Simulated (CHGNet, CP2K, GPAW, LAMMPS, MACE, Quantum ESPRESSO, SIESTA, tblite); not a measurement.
# GPAW runs on glassy 68SiO2-14MgO-11ZnO-7BaO (mol %) (75 atoms), part 2 of 2

Aim: run glassy 68SiO2-14MgO-11ZnO-7BaO (mol %) (75 atoms) in GPAW and see how near its forces come to a plane-wave reference.

Program: GPAW 26.7.0; the method stands at each step. Banners, paths, timers and routine set-up lines are dropped from the logs unmarked, and long logs keep their key lines alone; longer cuts are marked.

So far. Step 3 (PBE, LCAO dzp, h 0.22 Å): Against the first run (35 %), the force difference from the reference is 39 %: the grid matters here. Step 4 (PBE, LCAO szp(dzp), h 0.18 Å): Against the first run (35 %), the force difference from the reference is 34 %, with 706 basis functions against 1055: size alone doesn't set the difference here.

### Step 5. PBE, LCAO sz(dzp), h 0.18 Å

Method: Kohn-Sham DFT, PBE, PAW, atomic orbitals (sz(dzp)).

The input, run.py:

```python
import numpy as np
from ase.io import read
from gpaw import GPAW, FermiDirac

atoms = read("structure.xyz")
atoms.calc = GPAW(
    mode="lcao",
    basis="sz(dzp)",
    h=0.18,
    xc="PBE",
    kpts={"size": (1, 1, 1), "gamma": True},
    occupations=FermiDirac(0.05),
    maxiter=200,
    symmetry={"point_group": False},
    txt="gpaw.txt",
)
energy = atoms.get_potential_energy(force_consistent=True)
forces = atoms.get_forces()
print(f"energy {energy:.6f} eV")
print("forces (eV/A)")
for i, (a, f) in enumerate(zip(atoms, forces)):
    print(f"{i:4d} {a.symbol:2s} {f[0]:10.5f} {f[1]:10.5f} {f[2]:10.5f}")
print(f"Fermi level {atoms.calc.get_fermi_level():.4f} eV")
for k in range(len(atoms.calc.get_ibz_k_points())):
    for s in range(atoms.calc.get_number_of_spins()):
        e = atoms.calc.get_eigenvalues(kpt=k, spin=s)
        n = np.searchsorted(e, atoms.calc.get_fermi_level())
        print(f"k {k} spin {s} levels about the Fermi level:", np.round(e[max(n - 6, 0):n], 4).tolist(), "|", np.round(e[n:n + 6], 4).tolist())
```

The input, structure.xyz:

```xyz
75
Lattice="10.48540 0.00000 0.00000 0.00000 10.48540 0.00000 0.00000 0.00000 10.48540" Properties=species:S:1:pos:R:3 pbc="T T T"
[... 75 atom lines left out: the same atoms as in the first run ...]
```

Launch:

```bash
OMP_NUM_THREADS=1 python run.py > output.txt
```

What it wrote:

```text
energy -390.155948 eV
forces (eV/A)
   0 Si    1.53022    0.54360   -2.69177
   1 Si    0.39193    0.76745   -0.10075
   2 Si   -0.90100   -3.43293    0.61278
   3 Si   -1.77958    0.05824   -1.57421
   4 Si    0.84175    1.41579   -2.89378
   5 Si    0.74639    0.02496   -2.26201
   6 Si   -0.89679   -0.90511    0.89957
   7 Si    1.47733    0.23748    2.26765
   8 Si    0.13488    0.98594   -0.73810
   9 Si    0.57257   -0.51440   -0.64564
  10 Si    0.41584   -0.20913    1.85563
  11 Si    0.22863    0.06977   -0.74946
  12 Si    0.69009   -0.18597    0.45318
  13 Si   -1.54763    1.93467    0.55316
  14 Si    0.71647   -0.73570    0.64596
  15 Si   -0.20727   -1.82797    1.92405
  16 Si   -2.48586    0.66663    0.41675
  17 Si   -2.65105   -0.30231    0.93823
  18 Si    0.90535    0.05666    0.88168
  19 Mg    0.09044   -0.34595   -0.31002
  20 Mg   -0.70056   -0.29283   -0.46321
  21 Mg    0.87214    0.21079   -0.34863
  22 Mg    0.05452   -0.04205    0.22365
  23 Zn   -2.24822    0.12781    0.70111
[...]
67 O    -0.21471    2.62371   -5.13165
  68 O     1.11798   -1.54411    1.23298
  69 O    -0.74037    0.48476   -2.55564
  70 O     1.49214   -0.24051   -0.62221
  71 O     4.08299    2.72324   -4.12301
  72 O    -5.48290   -2.73560    0.31852
  73 O    -1.25588   -1.56416   -1.16351
  74 O     0.25156    0.00179   -0.24598
Fermi level 4.4773 eV
k 0 spin 0 levels about the Fermi level: [2.6121, 2.6966, 2.8028, 2.8433, 2.9163, 3.0645] | [5.649, 6.8003, 7.0716, 7.274, 7.399, 7.5094]
```

gpaw.txt:

```text
Input parameters:
  mode=LCAO(),
  basis={'default': 'sz(dzp)'},
  h=0.18,
  kpts=MonkhorstPack(size=(1, 1, 1), gamma=True),
  maxiter=200,
  occupations=Occupations(name='fermi-dirac', width=0.05, fixmagmom=False),
  symmetry=Symmetry(point_group=False),
  xc=XC(name='PBE')
Unit cell  # Å
| periodic |         x |         y |         z |   lengths |    angles |
[... lines left out ...]
  Fermi-Dirac:
[... lines left out ...]
convergence criteria:
- Maximum [total energy] change in last 3 cyles: 0.0005 eV / valence electron
[... lines left out ...]
Converged in 10 steps
[... lines left out ...]
  Free energy:    -390.155948
  Extrapolated:   -390.155948
dipole moment: (-22.268558, -29.542689, 0.772620)  # |e|*Ang
Fermi level: 4.477
Eigenvalues  # (at kpt = [0.000, 0.000, 0.000])
| band index |      eig [eV] | occ [0-2] |
|------------|---------------|-----------|
|          0 |       -72.088 |     2.000 |
|        ... |               |           |
|        219 |         2.486 |     2.000 |
|        220 |         2.566 |     2.000 |
[...]
|        234 |         7.649 |     0.000 |
|        ... |               |           |
|        276 |        12.281 |     0.000 |
Gap: 2.585 eV
Transition (v -> c):
  (s=0, k=0, n=226, [0.00, 0.00, 0.00]) -> (s=0, k=0, n=227, [0.00, 0.00, 0.00])
No difference between direct/indirect transitions
```

Compared with the plane-wave run:

```
r.m.s. force component                           : 1.954 eV/Å
r.m.s. difference of force components            : 1153 meV/Å
longest difference of force vectors              : 4064 meV/Å
force difference over r.m.s. force               : 125.4 %
slope of forces against the reference's          : 1.971
correlation of force components                  : 0.9278
gap (highest filled to lowest empty level) : 2.584 eV
gap difference                                   : -0.3069 eV
```

This is a coarse setting, run to see what it loses.

Against the first run (35 %), the force difference from the reference is 125 %, with 349 basis functions against 1055: the smaller basis costs accuracy.

### Step 6. Side by side

Differences are against the plane-wave reference, forces as r.m.s. over components; share is that over the reference's r.m.s. force, slope the least-squares factor from reference forces to these. Total energies of different programs have different zeros and aren't compared.

```
                                       run  Δ force, r.m.s. (meV/Å)  share (%)  slope  Δ gap (eV)  cores  CPU time  memory (GiB)
                                 reference                        -          -      -           -      4    12 min           3.6
              GPAW PBE, LCAO dzp, h 0.18 Å                      322       35.0  1.304      -0.128      1         -             -
     GPAW PBE, LCAO dzp, h 0.22 Å (coarse)                      359       39.0  1.316      -0.133      1         -             -
GPAW PBE, LCAO szp(dzp), h 0.18 Å (coarse)                      309       33.6  1.230      -0.171      1         -             -
 GPAW PBE, LCAO sz(dzp), h 0.18 Å (coarse)                     1153        125  1.971      -0.307      1         -             -
```

Rows marked coarse were listed beforehand as settings not expected to be converged; some can still land near the reference.

CPU time is summed over cores on a shared host, where runs went side by side, so it is rough. Memory under MPI is the largest rank's times the ranks.

Within one program, basis, potentials and functional, energies share a zero. Each run against its twin at the usual cutoff or grid and solver:

```
                         run                twin  Δ energy (meV/atom)  Δ force, r.m.s. (meV/Å)
GPAW PBE, LCAO dzp, h 0.22 Å  LCAO dzp, h 0.18 Å                  157                      129
```

### Step 7. Results

```yaml
nearest_in_forces: GPAW PBE, LCAO szp(dzp), h 0.18 Å (coarse), 34 %
```

What this shows: The PBE run in local orbitals, coarse settings apart, differs by 35 % (GPAW PBE, LCAO dzp, h 0.18 Å); basis, grid and potentials can all enter. Runs with settings chosen to be coarse differ by 34 % (GPAW PBE, LCAO szp(dzp), h 0.18 Å) to 125 % (GPAW PBE, LCAO sz(dzp), h 0.18 Å), their programs' other errors included. Of the electronic-structure runs, GPAW PBE, LCAO szp(dzp), h 0.18 Å comes nearest, at 34 %. GPAW PBE, LCAO dzp, h 0.22 Å stiffens the forces by a factor of 1.32 while following their directions (correlation 0.985); the slopes of the 4 GPAW runs lie between 1.23 and 1.97; the difference isn't even, but is largest on one element. At the same functional, gaps differ from the reference's 2.89 eV by between -0.31 and -0.13 eV. The potentials hold different valence shells: 446 electrons in the reference, 454 in GPAW; this bears on differences. The quench rate of 25 K/ps is many orders above laboratory rates, so the cell is likely richer in defects and strain than a real sample. The network of bonds at the start is that of the classical potential that made the cell, and needn't be the one that DFT or experiment would give. The reference's stress is far from hydrostatic: its diagonal is -0.3, 1.5, 2.9 GPa, compression counted positive. The electronic-structure runs sample only Γ, in a cell whose shortest periodic width is 10 Å. Spin–orbit coupling is left out, which matters for the levels of the heavy elements.

[Also dropped from logs without a mark: logging warnings of Python, and SIESTA's first energy breakdown and zero terms.]

[Logs are printed without paths, hosts, clocks, repeated set-up lines and the standing remarks that a program may print on its own settings, such as how far it seeks lower states.]

[Hosts, paths, dates, database ids (printed as entryN), source tags and the programs' standing remarks are cut or masked in the printed files.]

[This study's Quantum ESPRESSO runs used version 7.5.]
